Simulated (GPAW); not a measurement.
## Nb2CS2 MXene monolayer: dipole along the normal against field, fitted and tested on a withheld row

System: Nb2CS2 MXene monolayer, 2 S, 2 Nb and 1 C in the cell. Cell as run: a = 3.277, b = 3.277, c = 21.655 Å, angles 90.0, 90.0, 120.0°, 5 atoms. From the study “Screening of a field by Nb2CS2 MXene monolayer”.

Method: GPAW, PAW setups; layer in a repeated cell with vacuum, relaxation of atoms and in-plane cell; induced dipole against applied field (GPAW 26.7.0). Settings shared by all rows: cutoff 500 eV. The layer's cell and atoms come from the relaxation; spin-orbit coupling and temperature are left out.

Results; the value marked ? is withheld:

```tsv
field (V/Å)	dipole along the normal (e·Å)
-0.2	-0.0774
-0.1	-0.0387
-0.05	-0.0193
0	?
0.05	0.0193
0.1	0.0387
0.2	0.0774
0.3	0.1161
```

**Question.** Fit the rows given and predict the dipole along the normal at field = 0 V/Å.

**Law.** In a weak field the induced dipole is proportional to the field, so the points should lie on a straight line whose intercept is the permanent dipole. In symbols, p = c0 + c1 F, with dipole along the normal in e·Å.

**Fit.** Least squares on 7 rows: the means are 0.0428571 for F and 0.0165857 for the value; the sums about the means are Sxx = 0.182143 and Sxy = 0.0704843. So c1 = Sxy/Sxx = 0.386973 and c0 = 0.0165857 − c1 × 0.0428571 = 1.1765e-6.

```tsv
field (V/Å)	computed	fit	computed − fit
-0.2	-0.0774	-0.07739	-0.00001
-0.1	-0.0387	-0.03870	0.00000
-0.05	-0.0193	-0.01935	0.00005
0.05	0.0193	0.01935	-0.00005
0.1	0.0387	0.03870	0.00000
0.2	0.0774	0.07740	0.00000
0.3	0.1161	0.11609	0.00001
```

The slope, 0.387 e Å²/V, is the response of the cell; times 14.40 eV Å it is a polarisability volume α of 5.57 Å³. Over the cell's area of 9.303 Å², 4πα/A = 7.53 Å, which in a slab model is d (1 − 1/ε).

**Prediction.** At field = 0 V/Å the law predicts 0.00000 e·Å. The computed value is -0.0004 e·Å, 0.00040 below the prediction. The row lies between fitted rows, so this is an interpolation. The miss is 15 times the rms residual of the fit, 0.00003.

Wall times in the study that this comes from, which may hold more runs than are used here (GPAW, whole script, PBE, Nb2CS2, 5 atoms, k-mesh 12×12, cutoff 500 eV): 8 runs, 2.2 to 9.6 min each, on 1 thread of Arm Neoverse N1, shared host.

[Logs are printed without paths, hosts, clocks, repeated set-up lines and the standing remarks that a program may print on its own settings, such as how far it seeks lower states.]

[Hosts, paths, dates, database ids (printed as entryN), source tags and the programs' standing remarks are cut or masked in the printed files.]
